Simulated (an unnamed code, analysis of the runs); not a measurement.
# Scatterers in a linear Cr chain, part 2 of 3

Which defect blocks the current most, and in which spin?

unnamed code; DFT PBE, plane waves, PAW; relaxation of a chain's period (the session's first sound run).

So far, conductance of the junction (G₀): step 4 (the open system, 12 atoms, defect abrupt collinear domain …) 0.954. Also absolute moment (μB): step 2 (relaxation of atoms and period) 5.08; step 3 (channels of the lead, other starting moments, k-mesh 1×1×29) 5.09.

In doubt: warnings of the run leave room for a lower electronic state, so energies may not be the lowest and differences between runs may mislead.

**7. The open system, 14 atoms, defect NO placed at the side, bridge site**

This step: DFT PBE, plane waves, PAW; transmission of a junction in a chain (unnamed code).

The transmission is computed for this geometry in the same way.

The input, input.yaml:

```yaml
crystal:
  lattice:
    - [7.5, 0.0, 0.0]
    - [0.0, 7.5, 0.0]
    - [0.0, 0.0, 33.3232810397]
  atoms:
    - { symbol: Cr, position: [0.5, 0.5, 0.0], spin: 4.18 }
    - { symbol: Cr, position: [0.5, 0.5, 0.083333333], spin: 4.17 }
    - { symbol: Cr, position: [0.5, 0.5, 0.166666667], spin: 4.2 }
    - { symbol: Cr, position: [0.5, 0.5, 0.25], spin: 4.18 }
    - { symbol: Cr, position: [0.5, 0.3715341028, 0.3293981296], spin: 4.24 }
    - { symbol: Cr, position: [0.5, 0.5505289249, 0.4032572634], spin: 4.16 }
    - { symbol: Cr, position: [0.5, 0.5515028965, 0.4867540721], spin: 2.76 }
    - { symbol: Cr, position: [0.5, 0.6605322625, 0.5905182423], spin: 2.93 }
    - { symbol: Cr, position: [0.5, 0.5, 0.666666667], spin: 4.17 }
    - { symbol: Cr, position: [0.5, 0.5, 0.75], spin: 4.2 }
    - { symbol: Cr, position: [0.5, 0.5, 0.833333333], spin: 4.17 }
    - { symbol: Cr, position: [0.5, 0.5, 0.916666667], spin: 4.18 }
    - { symbol: "N", position: [0.5, 0.6764914104, 0.53291813], spin: -0.23 }
    - { symbol: O, position: [0.5, 0.8384964149, 0.5487233655], spin: -0.14 }
magnetization:
  spin_polarized: true
kpoints:
  mp_grid: { grid: [1, 1, 4] }
scf:
  occupations: { method: fermi_dirac, width: 0.05 }
hamiltonian:
  xc: pbe
output:
  transmission:
    e_range: [-2, 2]
    de: 0.035
    kmesh: [1, 1]
    reduced_basis: true
    leads: [[11, 0]]
  dos: { projected: true, e_range: [-4, 3] }
  write_potential: true
  write_density: true
  volumetric_format: npy
```

Launch:

```sh
$ dft run input.yaml --threads 4 --pin off --max-ram 8192MiB --backend cpu --events-out ev --progress --plain --runs-dir out
```

The job ended after 4.4 min (4 threads of Arm Neoverse N1, shared host; peak memory 4.6 GiB).

Numbers from this step:

```yaml
energy_at_zero_smearing: -41443.3686 eV
transmission_at_the_energy_nearest_the_fermi_level_spin_up: 0.2923
transmission_at_the_energy_nearest_the_fermi_level_spin_down: 0.003995
step_of_the_lead_s_hamiltonian: 82.8 meV
conductance_of_the_junction: 0.1432 G₀
```

Table of transmission by energy, zero at the Fermi level:

```tsv
energy (eV)	spin up	spin down
-2.000	0.0172	0
-1.895	0.0204	0
-1.790	0.0240	0
-1.685	0.0315	0
-1.615	0.0391	0
-1.510	0.0339	0
-1.405	0.423	0
-1.335	1.27	0
-1.300	1.19	0
-1.195	1.22	5.3e-4
-1.090	1.09	0.00105
-0.985	2.19	0.00103
-0.950	2.24	9.5e-4
-0.915	1.99	9.1e-4
-0.810	1.38	9.6e-4
-0.705	1.14	0.00128
-0.600	1.12	0.00184
-0.495	0.470	0.00244
-0.460	0.836	0.00258
-0.390	0.682	0.00273
-0.285	0.638	0.00276
-0.215	0.0691	0.00283
-0.110	0.203	0.00318
-0.005	0.292	0.00400
0.100	0.314	0.00555
0.205	0.183	0.00824
0.310	0.0892	0.0124
0.415	0.0560	0.0177
0.485	0.0458	0.0215
0.590	0.0385	0.0274
0.695	0.0365	0.0343
0.800	0.0386	0.0441
0.905	0.0451	0.0603
1.010	0.0591	0.0894
1.115	0.0906	0.146
1.185	0.137	0.213
1.290	0.316	0.406
1.325	0.605	0.511
1.395	0.0251	0.791
1.465	0.00876	1.000
1.500	0.00284	0.935
1.605	0.104	0.235
1.710	0.0843	0.860
1.815	0.0957	0.909
1.885	0.644	0.0355
1.920	0.663	0.937
```

Open channels of the lead against energy, zero at the Fermi level:

```tsv
energy (eV)	spin up	spin down
-2.000	1	0
-1.895	1	0
-1.790	1	0
-1.685	1	0
-1.615	1	0
-1.510	3	0
-1.405	3	0
-1.300	4	0
-1.195	4	1
-1.090	4	1
-0.985	4	1
-0.915	4	1
-0.810	6	1
-0.705	6	1
-0.600	6	1
-0.495	4	1
-0.390	4	1
-0.285	4	1
-0.215	3	1
-0.110	3	1
-0.005	3	1
0.100	1	1
0.205	1	1
0.310	1	1
0.415	1	1
0.485	1	1
0.590	1	1
0.695	1	1
0.800	1	1
0.905	1	1
1.010	1	1
1.115	1	1
1.185	1	1
1.290	1	1
1.395	1	1
1.500	1	1
1.605	3	1
1.710	2	3
1.815	2	4
1.885	2	2
```

Projected DOS an atom over height of the atomic layer and energy from the Fermi level. Layers: Cr Cr Cr Cr Cr Cr Cr N O Cr Cr Cr Cr Cr (hydrogen named only where alone); broadened by a Gaussian of 0.15 eV, since few k-points sample the long cell.

Ten even steps from '0' (0.00 states/eV) to '9' (5.99 states/eV), each cell a mean:
```
00001130010000
00000021010000
00000000000000
00000000000000
00000000000000
11111000001111
23332100013332
55564510026665
89995920039888
77768750156767
54547591184545
44435450043444
21111120011112
00000020110000
00000011110000
00000000000000
00000100000000
00000000110000
00000000000000
00000000000000
00000000000000
00000000000000
```
Columns: height of the atomic layer (Å) from 0 to 30.5 (not evenly spaced); rows upwards: energy from the Fermi level (eV) from -3.98 to 1.47.

The conductance is 0.143 G₀, with 3 spin-up and 1 spin-down channels open in the lead. The lead's Hamiltonian steps by 82.8 meV, which the program calls too much for a lead. The largest term of the program's error estimate is 18 %.

**8. Conductance and thermopower from T(E), 14 atoms**

This step: Landauer integrals over the computed T(E), interpolated linearly between its energies (analysis of the runs above).

This step gave:

```yaml
conductance_at_300_k_interpolated_from_t_e: 0.1418 G₀
thermopower_at_300_k: -8.065 μV/K
lorenz_number_over_l0: 0.9027
spin_polarisation_of_the_transmission: 97.28 %
```

T(E) held rigid; rough near sharp steps of T(E). Table of conductance at 300 K by shift of the leads' level:

```tsv
shift of the leads' level (eV)	conductance at 300 K (G₀)
-1.65	0.0174
-1.55	0.0239
-1.40	0.281
-1.30	0.582
-1.20	0.605
-1.10	0.610
-0.95	1.01
-0.85	0.738
-0.75	0.604
-0.65	0.553
-0.50	0.394
-0.40	0.346
-0.30	0.269
-0.15	0.0855
-0.05	0.128
0.05	0.144
0.15	0.131
0.30	0.0567
0.40	0.0392
0.50	0.0338
0.65	0.0343
0.75	0.0385
0.85	0.0467
0.95	0.0617
1.10	0.115
1.20	0.205
1.30	0.383
1.40	0.427
1.55	0.326
1.65	0.290
```

T(E) held rigid; rough near sharp steps of T(E). The thermopower at 300 K by shift of the leads' level:

```tsv
shift of the leads' level (eV)	thermopower at 300 K (μV/K)
-1.65	-18.5
-1.55	-94.4
-1.45	-128
-1.40	-90.5
-1.30	-15.9
-1.20	1.66
-1.10	-19.3
-1.05	-33.9
-0.95	5.02
-0.85	21.1
-0.75	11.7
-0.65	4.67
-0.60	9.00
-0.50	23.0
-0.40	10.7
-0.30	40.9
-0.20	60.3
-0.15	-17.3
-0.05	-20.0
0.05	-0.137
0.15	24.1
0.20	40.4
0.30	37.9
0.40	18.7
0.50	5.39
0.60	-2.50
0.65	-5.57
0.75	-11.3
0.85	-17.5
0.95	-24.6
1.05	-33.3
1.10	-38.4
1.20	-47.6
1.30	-26.6
1.40	-9.18
1.45	-0.295
1.55	39.7
1.65	-34.4
```

The two levels move by half the bias each and T(E) is held rigid. Current from the zero-bias T(E) against bias:

```tsv
bias (V)	current from the zero-bias T(E) (μA)
0.000	0
0.100	1.08
0.200	2.10
0.300	3.01
0.400	3.78
0.500	4.59
0.600	5.69
0.700	7.04
0.800	8.49
0.900	10.0
1.000	11.6
1.100	13.4
1.200	15.5
1.300	17.8
1.400	20.1
1.500	22.5
1.600	25.1
1.700	28.0
1.800	31.3
1.900	35.2
2.000	39.3
```

The thermopower is -8.06 μV/K. The Lorenz ratio is 0.90, where the Wiedemann-Franz law gives 1. Moving the level by up to 0.1 eV either way gives -28 to 4.9 μV/K.

**9. Transmission between the leads, 12 atoms, defect one atom moved sideways, not relaxed**

This step: DFT PBE, plane waves, PAW; transmission of a junction in a chain (unnamed code).

System of this step: linear Cr chain, one atom moved sideways, not relaxed. The cell holds 12 atoms: 12 Cr. Cell: a = 7.500 Å, b = 7.500 Å, c = 33.323 Å, α = 90.0°, β = 90.0°, γ = 90.0°. Regions: held atoms, 8 atoms (8 Cr); free atoms, 4 atoms (4 Cr). Vacuum lies along a and b. The structure's axis is c.

input.yaml, the sections that differ from step 7:

```yaml
crystal:
  lattice:
    - [7.5, 0.0, 0.0]
    - [0.0, 7.5, 0.0]
    - [0.0, 0.0, 33.3232810397]
  atoms:
    - { symbol: Cr, position: [0.5, 0.5, 0.0], spin: 4.18 }
    - { symbol: Cr, position: [0.5, 0.5, 0.083333333], spin: 4.18 }
    - { symbol: Cr, position: [0.5, 0.5, 0.166666667], spin: 4.18 }
    - { symbol: Cr, position: [0.5, 0.5, 0.25], spin: 4.18 }
    - { symbol: Cr, position: [0.5, 0.5, 0.333333333], spin: 4.18 }
    - { symbol: Cr, position: [0.5, 0.5, 0.416666667], spin: 4.18 }
    - { symbol: Cr, position: [0.553333333, 0.5, 0.5], spin: 4.18 }
    - { symbol: Cr, position: [0.5, 0.5, 0.583333333], spin: 4.18 }
    - { symbol: Cr, position: [0.5, 0.5, 0.666666667], spin: 4.18 }
    - { symbol: Cr, position: [0.5, 0.5, 0.75], spin: 4.18 }
    - { symbol: Cr, position: [0.5, 0.5, 0.833333333], spin: 4.18 }
    - { symbol: Cr, position: [0.5, 0.5, 0.916666667], spin: 4.18 }
# magnetization, kpoints, scf, hamiltonian, output: as in step 7
```

It took 3.6 min on 4 threads; peak memory 4.2 GiB.

Numbers from this step:

| Property | Result |
| --- | --- |
| energy at zero smearing | -40491.9322 eV |
| total moment | 60.97 μB |
| absolute moment | 60.98 μB |
| transmission at the energy nearest the Fermi level, spin up | 2.572 |
| transmission at the energy nearest the Fermi level, spin down | 1.0000 |
| step of the lead's Hamiltonian | 1.8 meV |
| conductance of the junction | 1.729 G₀ |

Transmission against energy, zero at the Fermi level:

```tsv
energy (eV)	spin up	spin down
-2.000	0.999	0
-1.790	0.999	0
-1.615	0.999	0
-1.405	2.55	0
-1.195	3.90	0.942
-0.985	3.99	0.994
-0.810	5.73	0.999
-0.705	5.98	1.000
-0.600	5.86	1.000
-0.390	3.85	1.000
-0.215	2.65	1
-0.005	2.57	1.000
0.205	0.967	1.000
0.415	0.985	1.000
0.590	0.989	1.000
0.800	0.992	1.000
1.010	0.992	1.000
1.185	0.993	1.000
1.395	0.992	1.000
1.605	2.82	1.000
1.675	2.96	1.51
1.815	1.98	3.53
```

Table of open channels of the lead by energy, zero at the Fermi level:

```tsv
energy (eV)	spin up	spin down
-2.000	1	0
-1.790	1	0
-1.615	1	0
-1.405	3	0
-1.195	4	1
-0.985	4	1
-0.810	6	1
-0.600	6	1
-0.390	4	1
-0.215	3	1
-0.005	3	1
0.205	1	1
0.415	1	1
0.590	1	1
0.800	1	1
1.010	1	1
1.185	1	1
1.395	1	1
1.605	3	1
1.815	2	4
```

Projected DOS an atom over height of the atomic layer and energy from the Fermi level. Layers: Cr Cr Cr Cr Cr Cr Cr Cr Cr Cr Cr Cr (hydrogen named only where alone); broadened by a Gaussian of 0.15 eV, since few k-points sample the long cell.

Ten even steps from '_' (0.00 states/eV) to '@' (5.45 states/eV), each cell a mean:
```
________________________
________________________
________________________
________________________
________________________
........................
------------------------
************************
@@@@@@@@@@@@@@@@@@@@@@@@
%%%%%%%%%%##%%##%%%%%%%%
++++++++++++++++++++++++
========================
::::::::::......::::::::
________________________
________________________
________________________
________________________
________________________
________________________
________________________
________________________
________________________
```
Columns: height of the atomic layer (Å) from 0 to 30.5; rows upwards: energy from the Fermi level (eV) from -3.98 to 1.47.

Site moment by atom:

```tsv
atom	site moment (μB)
Cr1	4.18
Cr2	4.18
Cr3	4.18
Cr4	4.18
Cr5	4.18
Cr6	4.18
Cr7	4.21
Cr8	4.18
Cr9	4.18
Cr10	4.18
Cr11	4.18
Cr12	4.18
```

The conductance is 1.73 G₀, with 3 spin-up and 1 spin-down channels open in the lead. The lead's Hamiltonian steps by 1.8 meV, which the program lets pass, though it counts in the error estimate.

**10. Landauer integrals, 12 atoms (run 2)**

This step: Landauer integrals over the computed T(E), interpolated linearly between its energies (analysis of the runs above).

This step gave:

* conductance at 300 K, interpolated from T(E): 1.729 G₀
* thermopower at 300 K: 11.38 μV/K
* Lorenz number over L0: 0.9106
* spin polarisation of the transmission: 43.75 %

T(E) held rigid; rough near sharp steps of T(E). Conductance at 300 K against shift of the leads' level:

shift of the leads' level (eV), conductance at 300 K (G₀) and a bar from the least value:
```
    -1.65       0.50 
    -1.55       0.62 #
    -1.40       1.26 ########
    -1.30       1.72 ############
    -1.20       2.35 ###################
    -1.10       2.47 ####################
    -0.95       2.51 ####################
    -0.85       2.87 ########################
    -0.75       3.42 ##############################
    -0.65       3.45 ##############################
    -0.50       2.84 ########################
    -0.40       2.44 ####################
    -0.30       2.35 ###################
    -0.15       1.86 ##############
    -0.05       1.81 #############
     0.05       1.52 ##########
     0.15       1.02 #####
     0.30       0.99 #####
     0.40       0.99 #####
     0.50       0.99 #####
     0.65       1.00 #####
     0.75       1.00 #####
     0.85       1.00 #####
     0.95       1.00 #####
     1.10       1.00 #####
     1.20       1.00 #####
     1.30       1.00 #####
     1.40       1.00 #####
     1.55       1.18 #######
     1.65       2.08 ################
```

T(E) held rigid; rough near sharp steps of T(E). The thermopower at 300 K by shift of the leads' level:

shift of the leads' level (eV), thermopower at 300 K (μV/K) and a bar from the least value:
```
    -1.65       -3.7 ################
    -1.55      -38.2 
    -1.45      -27.8 #####
    -1.40      -19.1 #########
    -1.30      -29.9 ####
    -1.20      -10.1 #############
    -1.10       -1.4 #################
    -1.05       -0.7 ##################
    -0.95       -2.8 #################
    -0.85      -17.1 ##########
    -0.75       -4.5 ################
    -0.65        1.7 ###################
    -0.60        5.2 ####################
    -0.50       17.9 ##########################
    -0.40        3.7 ####################
    -0.30        6.8 #####################
    -0.20       11.7 #######################
    -0.15        4.2 ####################
    -0.05        4.5 ####################
     0.05       26.1 ##############################
     0.15       13.4 ########################
     0.20        2.5 ###################
     0.30       -0.2 ##################
     0.40       -0.2 ##################
     0.50       -0.1 ##################
     0.60       -0.1 ##################
     0.65        0.0 ##################
     0.75        0.0 ##################
     0.85        0.0 ##################
     0.95        0.0 ##################
     1.05        0.0 ##################
     1.10        0.0 ##################
     1.20        0.0 ##################
     1.30        0.0 ##################
     1.40       -0.4 ##################
     1.45       -2.5 #################
     1.55      -36.4 #
     1.65      -26.6 #####
```

The two levels move by half the bias each and T(E) is held rigid. Table of current from the zero-bias T(E) by bias:

```tsv
bias (V)	current from the zero-bias T(E) (μA)
0.000	0
0.100	13.2
0.200	25.6
0.300	37.0
0.400	48.2
0.500	60.0
0.600	72.6
0.700	85.7
0.800	99.0
0.900	112
1.000	127
1.100	142
1.200	159
1.300	176
1.400	193
1.500	210
1.600	227
1.700	243
1.800	257
1.900	271
2.000	285
```

The thermopower is 11.4 μV/K. The Lorenz ratio is 0.91, where the Wiedemann-Franz law gives 1. Moving the level by up to 0.1 eV either way gives 2.5 to 32 μV/K.

(Continued in part 3 of 3.)

[Logs are printed without paths, hosts, clocks, repeated set-up lines and the standing remarks that a program may print on its own settings, such as how far it seeks lower states.]

[Hosts, paths, dates, database ids (printed as entryN), source tags and the programs' standing remarks are cut or masked in the printed files.]
